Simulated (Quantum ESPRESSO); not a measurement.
# Energy and gap at +3 % biaxial strain: 2H-HfCl2, 1 layer

Method. Quantum ESPRESSO 7.5 driven by ASE, PBE, GBRV ultrasoft, ESM (bc1); atomic heights clamped; cell area 9.709 Å² at zero strain.

```
strain (%)  energy (meV a cell)  gap on the mesh (eV)
        −3                79.56                 0.940
      −1.5                18.31                 1.001
         0                 0.00                 1.053
      +1.5                19.31                 1.076
```

One more run was made and is withheld. What are energy and gap at +3 %, and how stiff is the sheet?

**Worked estimate.** About zero, E'' = (18.31 + 19.31 − 2 × 0.00)/1.5² = 16.72 meV per %² and E' = (19.31 − 18.31)/3 = 0.33 meV per %. With E = A K ε², where K = (C11 + C22)/2 + C12 (C11 + C12 for a hexagonal sheet), K = 16.72 × 10/(2 × 9.709) × 16.02 = 138 N/m. The parabola gives E(+3 %) = 0.00 + 3 × (0.33) + 4.5 × 16.72 = 76.2 meV. Continuing the last slope, the gap is 2 × 1.076 − 1.053 = 1.099 eV.

**The withheld run.** E = 72.0 meV and the gap 1.096 eV. The parabola misses by +4.2 meV, too high, since bonds soften under tension. The gap's line misses by +0.003 eV.

**Limits.** Clamped heights stiffen sheets with several planes. Semilocal gap, no spin-orbit coupling.

Cost of the run (Quantum ESPRESSO, whole script of 5 runs, PBE, HfCl2, k-mesh 12×12×1, cutoff 40 Ry): 4.2 min of wall time on 2 MPI ranks of Intel Xeon Platinum 8488C (Sapphire Rapids), shared host.

[Logs are printed without paths, hosts, clocks, repeated set-up lines and the standing remarks that a program may print on its own settings, such as how far it seeks lower states.]
